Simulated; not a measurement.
# How fast states decay through Ba2AgBrO2, part 2 of 3

A new crystal, Ba2AgBrO2: structure, gap and complex bands. It is built by putting Br for Cl, Ag for Cu in the Ba2CuClO2 structure of space group R-3m, with the volume rescaled by atomic radii. The parent structure comes from the Materials Project.

PBE DFT, plane waves, PAW files (the session's first sound run).

So far, gap on the k-mesh (eV): step 3 (the bulk crystal and its band edges) 2.72.

The structure was built from a prototype and need not be the compound's stable phase.

## 4. Complex bands

This step: PBE DFT, plane waves, PAW files; complex bands by layer matching along the plane's normal.

The same crystal is laid in a cell whose first two vectors span the (001) plane (indices of the standard conventional cell, whose axes can be ordered otherwise than in the bulk input). At fixed energy and wavevector in the plane the solver finds all kz, real and complex. A few wavevectors are listed, (0, 0), (-0.2812, 0.2812) and (-0.2812, 0.4375) in units of the plane's reciprocal vectors; the slowest state needn't be among them.

File input.yaml:

```yaml
crystal:
  lattice:
    - [4.299453341, 0.0, 0.0]
    - [2.149726671, 3.723435816, 0.0]
    - [2.149726671, 1.241145272, 10.358179903]
  atoms:
    - { symbol: Ba, position: [0.7451419513, 0.7451419513, 0.7645741461] }
    - { symbol: Ba, position: [0.2548580487, 0.2548580487, 0.2354258539] }
    - { symbol: Ag, position: [0.5, 0.5, 0.5] }
    - { symbol: Br, position: [0.0, 0.0, 0.0] }
    - { symbol: O, position: [0.5656906659, 0.5656906659, 0.3029280023] }
    - { symbol: O, position: [0.4343093341, 0.4343093341, 0.6970719977] }
kpoints:
  mp_grid: { grid: [6, 6, 6] }
scf:
  occupations: { method: fixed }
hamiltonian:
  xc: pbe
output:
  eigenvalues: true
  transmission:
    leads: [[0, 0]]
    kpoints: [[0.0, 0.0], [-0.2812, 0.2812], [-0.2812, 0.4375]]
    e_range: [-1.0, 3.71]
    de: 0.12
```

Command:

```console
dft run input.yaml --threads 2 --pin off --max-ram 4096MiB --backend cpu --events-out ev --progress --plain --runs-dir out
```

Numbers of over 12 decimals in the logs are rounded to 6 here.

What it wrote:

```text
[...]
Crystal: 6 atoms, lattice volume = 165.821 Å³
Basis set: ecut = 420 eV, 3215 PW (Γ)
Bands: 35, of which v1, the nominal top of the filled ones, is band 29 counted from 1 (28 counted from 0)
Symmetry: 12 space group operations
[...]
k-points: 32 of 216
[...]
SCF iter   1: F=—  HF=-23414.668660 eV  |F-HF|=—  |Δ(HF+E_count)|=         —  Δρ=1.79e-3  dr2=6.53e-3  ethr=1.77e-3  ⟨swp⟩=5.0  Hψ=4260  notcnv=0  defer=108
[...]
SCF iter   8: F=-23414.669595 eV  HF=-23414.669595 eV  |F-HF|=1.42e-8  |Δ(HF+E_count)|=   1.51e-7  Δρ=1.67e-6  dr2=5.71e-9  ethr=1.72e-10  ⟨swp⟩=12.0  Hψ=5221  notcnv=0
SCF 1 converged in 8 iterations: F = -23414.669595 eV  dr2 = 5.71e-9
[...]
transmission: 15 of 45 steps passed
transmission: 30 of 45 steps passed
transmission: 45 of 45 steps passed
SCF converged after 8 iterations
Free energy (F): -23414.669595 eV
[...]
Internal energy: -23414.669595 eV  (E = F + TS)
E sigma→0 (E₀):  -23414.669595 eV
Fermi energy:    5.758121 eV
[...]
--- Band table (eV; the first three rows and the last of 32) ---
  k-point 0: bands = [... 25 lower, 4.5155, 4.5155, 5.2081, 5.2081, 8.4733, 10.0155, 10.7571, 11.0741, ... 2 higher]
  k-point 1: bands = [... 25 lower, 4.4569, 4.4569, 5.2365, 5.2365, 8.5571, 9.9874, 10.4088, 11.1796, ... 2 higher]
  k-point 2: bands = [... 25 lower, 4.3236, 4.3236, 5.2857, 5.2857, 8.7829, 9.7879, 10.0727, 11.2565, ... 2 higher]
  k-point 31: bands = [... 25 lower, 4.7068, 5.2213, 5.6977, 5.7249, 9.3720, 9.3850, 10.5037, 11.0714, ... 2 higher]
--- Transmission ---
  basis      : 139 plane waves across, 15 finite elements along
  points     : 3, as listed
  energies   : 40 from -1.000000 to 3.680000 eV about the Fermi level, 0.120000 eV apart; the leads are filled to 1.357591 eV, and channels, transmission and decay are at 1.400000 eV
  crystal 0  : O2Ba2Br1Ag1, at the sites [0, 0], period 10.3582 Å: whole cells are its period
    offset         : up to 0.0000 Å between an atom of the period and one for which it stands
    channels       : 0.000000e0 a spin
    conductance    : none, the energies end too early or step too widely for 300 K: set another output.transmission.e_range or a lower de, or, where they end at an eighth of basis.ecutwfc, a higher one
    slowest decay  : 0.3450 /Å at (0.0000, 0.0000)
```

Run time: 27 s. Hardware: 2 threads of Arm Neoverse V2, shared host; peak memory 0.51 GiB; 41 s of CPU time.

Numbers from this step:

| Item | Value |
| --- | --- |
| level to which the leads are filled | 1.358 eV from the Fermi level |
| decay constant at the filling level, zone centre | 0.3450 Å⁻¹ |
| decay constant at the filling level, slowest listed point | 0.345 Å⁻¹ |

K parallel (0, 0); values up to 1.5 1/Å, a degenerate pair printed once or twice; energies at which all values exceed this have no row. Im kz of the slowest decaying states against energy, zero at the highest filled level on the SCF mesh:

| energy (eV) | decay 1 (Å⁻¹) | decay 2 (Å⁻¹) | decay 3 (Å⁻¹) | decay 4 (Å⁻¹) |
| --- | --- | --- | --- | --- |
| -1.00 | 0.165 | 0.321 | 0.703 | 0.993 |
| -0.76 | 0.174 | 0.354 | 0.726 | 0.966 |
| -0.52 | 0.376 | 0.744 | 0.939 | 1.05 |
| -0.28 | 0.242 | 0.390 | 0.758 | 0.912 |
| -0.04 | 0.343 | 0.397 | 0.770 | 0.885 |
| 0.20 | 0.400 | 0.406 | 0.779 | 0.859 |
| 0.44 | 0.397 | 0.452 | 0.785 | 0.833 |
| 0.68 | 0.391 | 0.489 | 0.790 | 0.808 |
| 0.92 | 0.380 | 0.518 | 0.784 | 0.792 |
| 1.16 | 0.365 | 0.542 | 0.760 | 0.792 |
| 1.40 | 0.345 | 0.561 | 0.736 | 0.790 |
| 1.52 | 0.333 | 0.570 | 0.724 | 0.789 |
| 1.76 | 0.306 | 0.584 | 0.700 | 0.784 |
| 2.00 | 0.271 | 0.596 | 0.676 | 0.779 |
| 2.24 | 0.226 | 0.605 | 0.650 | 0.772 |
| 2.48 | 0.163 | 0.611 | 0.623 | 0.765 |
| 2.72 | 0.594 | 0.615 | 0.757 | 0.924 |
| 2.96 | 0.562 | 0.617 | 0.747 | 0.915 |
| 3.20 | 0.525 | 0.616 | 0.738 | 0.909 |
| 3.44 | 0.0606 | 0.482 | 0.612 | 0.728 |
| 3.68 | 0.0429 | 0.429 | 0.604 | 0.718 |

K parallel (-0.2812, 0.2812); values up to 1.5 1/Å, a degenerate pair printed once or twice; energies at which all values exceed this have no row. Table of Im kz of the slowest decaying states by energy, zero at the highest filled level on the SCF mesh:

```csv
energy (eV),decay 1 (Å⁻¹),decay 2 (Å⁻¹),decay 3 (Å⁻¹),decay 4 (Å⁻¹)
-1.00,0.266,0.824,0.925,1.34
-0.64,0.237,0.244,0.765,0.928
-0.28,0.263,0.357,0.378,0.693
-0.04,0.0264,0.402,0.648,0.916
0.32,0.385,0.527,0.637,0.891
0.68,0.506,0.564,0.669,0.851
1.04,0.575,0.597,0.707,0.794
1.40,0.577,0.702,0.742,1.12
1.64,0.572,0.707,0.764,1.08
2.00,0.557,0.717,0.826,1.00
2.36,0.532,0.733,0.817,0.952
2.72,0.455,0.530,0.657,0.825
2.96,0.382,0.523,0.607,0.869
3.32,0.501,0.538,0.895,0.951
3.68,0.284,0.421,0.485,0.867
```

K parallel (-0.2812, 0.4375); values up to 1.5 1/Å, a degenerate pair printed once or twice; energies at which all values exceed this have no row. Im kz of the slowest decaying states against energy, zero at the highest filled level on the SCF mesh:

```
energy (eV)  decay 1 (Å⁻¹)  decay 2 (Å⁻¹)  decay 3 (Å⁻¹)  decay 4 (Å⁻¹)
      -1.00          0.266          0.824          0.925           1.34
      -0.76          0.211          0.291          0.291          0.786
      -0.64          0.238          0.238          0.244          0.765
      -0.40          0.272          0.347          0.352          0.718
      -0.28          0.264          0.357          0.377          0.693
      -0.04         0.0264          0.402          0.402          0.648
       0.08          0.226          0.467          0.467          0.636
       0.32          0.385          0.527          0.527          0.637
       0.44          0.432          0.544          0.544          0.646
       0.68          0.506          0.564          0.564          0.669
       0.92          0.569          0.573          0.573          0.695
       1.04          0.575          0.575          0.597          0.707
       1.28          0.578          0.578          0.656          0.731
       1.40          0.577          0.577          0.702          0.703
       1.64          0.572          0.572          0.707          0.707
       1.76          0.569          0.569          0.710          0.710
       2.00          0.557          0.558          0.717          0.717
       2.24          0.542          0.542          0.728          0.728
       2.36          0.532          0.532          0.733          0.733
       2.60          0.487          0.528          0.685          0.685
       2.72          0.456          0.530          0.657          0.657
       2.96          0.382          0.523          0.607          0.607
       3.08          0.330          0.517          0.584          0.584
       3.32          0.501          0.538          0.538          0.895
       3.44          0.224          0.488          0.516          0.516
       3.68          0.284          0.421          0.485          0.485
```

At the listed wavevectors the last open channel is at -0.52 eV and the next at +2.72 eV on the grid, wider than the gap, since narrow bands can fall between grid energies. At +1.40 eV, the grid energy nearest the filling level (the middle of the gap on the SCF mesh), the slowest state at the listed wavevectors decays with κ = 0.345 Å⁻¹, its amplitude falling by e over 2.9 Å. Through 1 nm of this crystal that state's transmission falls by exp(−2 × 0.345 Å⁻¹ × 10 Å) = 0.0010.

## 5. Decay over the two-dimensional zone

The listed points could miss the slowest state, so one energy near mid-gap is solved on a mesh of 12×12.

Edit input.yaml of step 4 so:

```diff
@@ -20,6 +20,2 @@
   eigenvalues: true
-  transmission:
-    leads: [[0, 0]]
-    kpoints: [[0.0, 0.0], [-0.2812, 0.2812], [-0.2812, 0.4375]]
-    e_range: [-1.0, 3.71]
-    de: 0.12
+  transmission: { leads: [[0, 0]], kmesh: [12, 12], e_range: [1.35, 1.36], de: 0.05 }
```

What it wrote:

```text
[...]
Crystal: 6 atoms, lattice volume = 165.821 Å³
Basis set: ecut = 420 eV, 3215 PW (Γ)
Bands: 35, of which v1, the nominal top of the filled ones, is band 29 counted from 1 (28 counted from 0)
Symmetry: 12 space group operations
[...]
k-points: 32 of 216
[...]
SCF iter   1: F=—  HF=-23414.668660 eV  |F-HF|=—  |Δ(HF+E_count)|=         —  Δρ=1.79e-3  dr2=6.53e-3  ethr=1.77e-3  ⟨swp⟩=5.0  Hψ=4260  notcnv=0  defer=108
[...]
SCF iter   8: F=-23414.669595 eV  HF=-23414.669595 eV  |F-HF|=1.42e-8  |Δ(HF+E_count)|=   1.51e-7  Δρ=1.67e-6  dr2=5.71e-9  ethr=1.72e-10  ⟨swp⟩=12.0  Hψ=5221  notcnv=0
SCF 1 converged in 8 iterations: F = -23414.669595 eV  dr2 = 5.71e-9
[...]
transmission: 42 of 266 steps passed
transmission: 84 of 266 steps passed
[...]
transmission: 266 of 266 steps passed
SCF converged after 8 iterations
Free energy (F): -23414.669595 eV
[...]
Internal energy: -23414.669595 eV  (E = F + TS)
E sigma→0 (E₀):  -23414.669595 eV
Fermi energy:    5.758121 eV
[...]
--- Band table (eV; the first three rows and the last of 32) ---
  k-point 0: bands = [... 25 lower, 4.5155, 4.5155, 5.2081, 5.2081, 8.4733, 10.0155, 10.7571, 11.0741, ... 2 higher]
  k-point 1: bands = [... 25 lower, 4.4569, 4.4569, 5.2365, 5.2365, 8.5571, 9.9874, 10.4088, 11.1796, ... 2 higher]
  k-point 2: bands = [... 25 lower, 4.3236, 4.3236, 5.2857, 5.2857, 8.7829, 9.7879, 10.0727, 11.2565, ... 2 higher]
  k-point 31: bands = [... 25 lower, 4.7068, 5.2213, 5.6977, 5.7249, 9.3720, 9.3850, 10.5037, 11.0714, ... 2 higher]
--- Transmission ---
  basis      : 139 plane waves across, 14 finite elements along
  points     : 19, standing for a mesh of 12 x 12
  energies   : 1 from 1.350000 to 1.350000 eV about the Fermi level; the leads are filled to 1.357591 eV, and channels, transmission and decay are at 1.350000 eV
[...]
channels       : 0.000000e0 a spin
    conductance    : none, crystal 0 has no channel at the energies, or these end too early or step too widely for 300 K: set another output.transmission.e_range or a lower de, or, where they end at an eighth of basis.ecutwfc, a higher one
    slowest decay  : 0.3495 /Å at (0.0000, 0.0000)
```

Elapsed: 20 s, on 2 threads; peak memory 0.55 GiB; 38 s of CPU time.

Numbers from this step:

- least decay constant on the mesh: 0.3495 Å⁻¹

Slowest decay constant (1/Å; 0 where a channel is open) over k1 and k2. At 1.3500 eV from the Fermi level.

Values, 12 rows by 12 columns:
```
0.537 0.586 0.602 0.602 0.586 0.537 0.491 0.462 0.462 0.462 0.462 0.491
0.516 0.602 0.694 0.602 0.516 0.462 0.437 0.442 0.460 0.442 0.437 0.462
0.512 0.602 0.602 0.512 0.462 0.442 0.447 0.459 0.459 0.447 0.442 0.462
0.516 0.586 0.516 0.462 0.460 0.459 0.417 0.403 0.417 0.459 0.460 0.462
0.537 0.537 0.462 0.442 0.459 0.403 0.369 0.369 0.403 0.459 0.442 0.462
0.511 0.491 0.437 0.447 0.417 0.369 0.349 0.369 0.417 0.447 0.437 0.491
0.537 0.462 0.442 0.459 0.403 0.369 0.369 0.403 0.459 0.442 0.462 0.537
0.516 0.462 0.460 0.459 0.417 0.403 0.417 0.459 0.460 0.462 0.516 0.586
0.512 0.462 0.442 0.447 0.459 0.459 0.447 0.442 0.462 0.512 0.602 0.602
0.516 0.462 0.437 0.442 0.460 0.442 0.437 0.462 0.516 0.602 0.694 0.602
0.537 0.491 0.462 0.462 0.462 0.462 0.491 0.537 0.586 0.602 0.602 0.586
0.511 0.537 0.516 0.512 0.516 0.537 0.511 0.537 0.516 0.512 0.516 0.537
```
Columns: k1 (b1) from -0.5 to 0.417; rows upwards: k2 (b2) from -0.5 to 0.417.

The least value on the mesh is 0.349 Å⁻¹ at +1.35 eV. At that energy the listed points give about 0.349 Å⁻¹ by interpolation, so the mesh holds no clearly slower state.

## 6. Band edges at another level

This step: LDA DFT, plane waves, PAW files.

The edges again with LDA, at the same atoms.

File input.yaml:

```yaml
crystal:
  lattice:
    - [2.1497266707, 1.241145272, 10.3581799027]
    - [-2.1497266707, 1.241145272, 10.3581799027]
    - [0.0, -2.482290544, 10.3581799027]
  atoms:
    - { symbol: Ba, position: [0.2548580487, 0.2548580487, 0.2548580487] }
    - { symbol: Ba, position: [0.7451419513, 0.7451419513, 0.7451419513] }
    - { symbol: Ag, position: [0.5, 0.5, 0.5] }
    - { symbol: Br, position: [0.0, 0.0, 0.0] }
    - { symbol: O, position: [0.4343093341, 0.4343093341, 0.4343093341] }
    - { symbol: O, position: [0.5656906659, 0.5656906659, 0.5656906659] }
kpoints:
  mp_grid: { grid: [6, 6, 6] }
  band_path: { path: [VBM, CBM], npoints: 30 }
scf:
  occupations: { method: fixed }
hamiltonian:
  xc: lda
output:
  eigenvalues: true
```

What it wrote:

```text
[...]
Crystal: 6 atoms, lattice volume = 165.821 Å³
Basis set: ecut = 420 eV, 3215 PW (Γ), FFT grids on a1−a3, a2−a3, a3
Bands: 35, of which v1, the nominal top of the filled ones, is band 29 counted from 1 (28 counted from 0)
Symmetry: 12 space group operations
[...]
k-points: 32 of 216
[...]
SCF iter   1: F=—  HF=-22828.406424 eV  |F-HF|=—  |Δ(HF+E_count)|=         —  Δρ=1.03e-2  dr2=1.79e-1  ethr=1.77e-3  ⟨swp⟩=5.0  Hψ=4266  notcnv=0  defer=105
[...]
SCF iter   8: F=-22828.367021 eV  HF=-22828.367021 eV  |F-HF|=1.16e-9  |Δ(HF+E_count)|=   5.46e-8  Δρ=2.43e-6  dr2=1.39e-8  ethr=1.72e-10  ⟨swp⟩=12.4  Hψ=4780  notcnv=0
SCF 1 converged in 8 iterations: F = -22828.367021 eV  dr2 = 1.39e-8
[...]
SCF converged after 8 iterations
Free energy (F): -22828.367021 eV
[...]
Internal energy: -22828.367021 eV  (E = F + TS)
E sigma→0 (E₀):  -22828.367021 eV
Fermi energy:    5.374312 eV
[...]
--- Band table (eV; the first three rows and the last of 32) ---
  k-point 0: bands = [... 25 lower, 4.1553, 4.1553, 4.8141, 4.8141, 7.9180, 9.4540, 10.1631, 10.5037, ... 2 higher]
  k-point 1: bands = [... 25 lower, 3.9676, 4.1547, 4.9101, 4.9450, 8.2651, 9.7320, 10.2111, 10.4841, ... 2 higher]
  k-point 2: bands = [... 25 lower, 4.3004, 4.3540, 5.0467, 5.2254, 8.3663, 9.7163, 9.9850, 10.7472, ... 2 higher]
  k-point 31: bands = [... 25 lower, 3.8056, 3.8056, 4.9236, 4.9236, 8.4953, 8.8546, 9.4753, 10.7737, ... 2 higher]
```

Wall time 24 s (2 threads); peak memory 0.45 GiB; 47 s of CPU time.

Numbers from this step:

| Property | Result |
| --- | --- |
| free energy | -22828.3670 eV |
| Fermi energy | 5.374 eV |
| gap on the k-mesh | 2.544 eV |
| gap on path | 2.541 eV, by band count; negative where bands overlap |
| direct gap on path | 3.104 eV |
| edge places on path | 0, 1.071 1/A along the path |

Electronic bands along the path, in eV, zero at the Fermi level (highest filled level under fixed occupations); v1 is the highest filled band, c1 the lowest empty one:

```csv
point,v4,v3,v2,v1,c1,c2,c3,c4
VBM,-1.07,-0.65,-0.13,0.00,3.18,3.91,4.78,4.90
halfway,-1.10,-1.05,-0.32,-0.18,3.11,4.54,4.72,5.12
CBM,-1.22,-1.22,-0.56,-0.56,2.54,4.08,4.79,5.13
```

The searched edges give 2.54 eV, against 2.54 eV on the mesh.

(Continued in part 3 of 3.)

[Logs are printed without paths, hosts, clocks, repeated set-up lines and the standing remarks that a program may print on its own settings, such as how far it seeks lower states.]

[Hosts, paths, dates, database ids (printed as entryN), source tags and the programs' standing remarks are cut or masked in the printed files.]

[New means built here by substitution; the compound itself may be known and measured.]
